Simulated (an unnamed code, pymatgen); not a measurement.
# What does Fe₃As look like in a diffractometer?

Space group Cmcm (no. 63), a = 3.0659 Å, b = 16.5424 Å, c = 3.9492 Å.

```
site  atom    x       y    z
  4c    As  1/2     5/6  1/4
  4c    Fe  1/2  0.6903  1/4
  4c    Fe    0  0.9429  1/4
  4c    Fe    0  0.5617  1/4
```

The structure is made up (other elements in a known structure type) and was relaxed with DFT (PBE) in that symmetry; it need not be stable.

Q: Which lines appear with Cu Kα (mean) X-rays, λ = 1.54184 Å between 5° and 65°, and how strong are they (the 25 strongest lines; isotropic B of 0.84 Å² (As) and 0.94 Å² (Fe))?

```tsv
2θ (°)	d (Å)	I	hkl
10.696	8.2712	1.0	020
21.487	4.1356	3.7	040
24.986	3.5638	4.4	021
29.634	3.0146	1.3	110
32.475	2.7571	3.3	060
33.441	2.6796	2.9	130
37.534	2.3962	31.6	111
39.878	2.2607	3.3	061
40.097	2.2488	1.3	150
40.691	2.2173	67.7	131
43.780	2.0678	35.2	080
45.961	1.9746	43.0	002
46.469	1.9542	100.0	151
48.646	1.8717	4.3	170
49.775	1.8319	8.2	081
51.270	1.7819	0.7	042
54.233	1.6914	5.7	171
55.554	1.6542	2.7	0 10 0
55.643	1.6518	0.4	112
57.399	1.6054	1.2	062
58.021	1.5896	1.2	132
58.553	1.5764	2.3	190
60.384	1.5330	16.7	200
62.606	1.4838	0.5	152
63.545	1.4641	0.8	191
```

The strongest lines are 151 at 46.47°, 131 at 40.69° and 002 at 45.96°. These are simulated lines (pymatgen; kinematic powder X-ray diffraction, neutral independent atoms without anomalous dispersion, Lorentz-polarisation factor of an unpolarised beam without monochromator).

Intensity goes as |F|² × multiplicity × Lorentz-polarisation factor, with F = Σ f exp(−B s²) × Σ exp 2πi(hx + ky + lz) over the elements, s = sin θ/λ (f in electrons):

| hkl | s (Å⁻¹) | As: f·T × phase sum | Fe: f·T × phase sum | abs F | m | LP | I |
| --- | --- | --- | --- | --- | --- | --- | --- |
| 151 | 0.256 | 22.89 × (3.47) | 17.05 × (8.83) | 230.0 | 8 | 10.3 | 100.0 |
| 080 | 0.242 | 23.50 × (-2.00) | 17.62 × (-11.81) | 255.0 | 2 | 11.8 | 35.2 |
| 040 | 0.121 | 29.21 × (-2.00) | 22.59 × (0.89) | 38.3 | 2 | 54.7 | 3.7 |

For 151, |F| is 78 % of what all atoms in phase would give; for 040 it is 10 %.

Q: Which lines appear with neutrons of λ = 1.225 Å between 5° and 50°, and how strong are they (lines of intensity 1 or more; isotropic B of 0.76 Å² (As) and 1.1 Å² (Fe))?

```csv
2θ (°),d (Å),I,hkl
8.494,8.2712,9.2,020
24.767,2.8561,2.0,041
29.619,2.3962,12.8,111
31.440,2.2607,3.9,061
31.611,2.2488,4.6,150
32.071,2.2173,81.8,131
34.460,2.0678,38.7,080
36.141,1.9746,44.1,002
36.532,1.9542,100.0,151
38.203,1.8717,3.2,170
39.067,1.8319,5.3,081
42.463,1.6914,2.2,171
43.463,1.6542,3.0,0 10 0
47.101,1.5330,25.3,200
48.761,1.4838,3.6,152
49.460,1.4641,1.9,191
```

The strongest lines are 151 at 36.53°, 131 at 32.07° and 002 at 36.14°. Calculated with pymatgen: kinematic powder neutron diffraction, constant wavelength, bound coherent scattering lengths of natural elements, Lorentz factor 1/(sin² θ cos θ), nuclear scattering alone.

Scattering powers: As Z = 33, b = 6.58 fm and Fe Z = 26, b = 9.45 fm.

Run times and hardware (Fe3As), all on 4 threads of Arm Neoverse V2, shared host:

| program | run | level | atoms | k-mesh | cutoff | wall time |
| --- | --- | --- | --- | --- | --- | --- |
| pymatgen | X-ray powder pattern | – | – | – | – | 1.2 s |
| pymatgen | neutron powder pattern | – | – | – | – | 1.3 s |
| unnamed code | cell relaxation | PBE, spin-polarised | 8 | 8×8×7 | 420 eV | 6.9 min |

[Logs are printed without paths, hosts, clocks, repeated set-up lines and the standing remarks that a program may print on its own settings, such as how far it seeks lower states.]

[A formula made up here can match a known compound.]
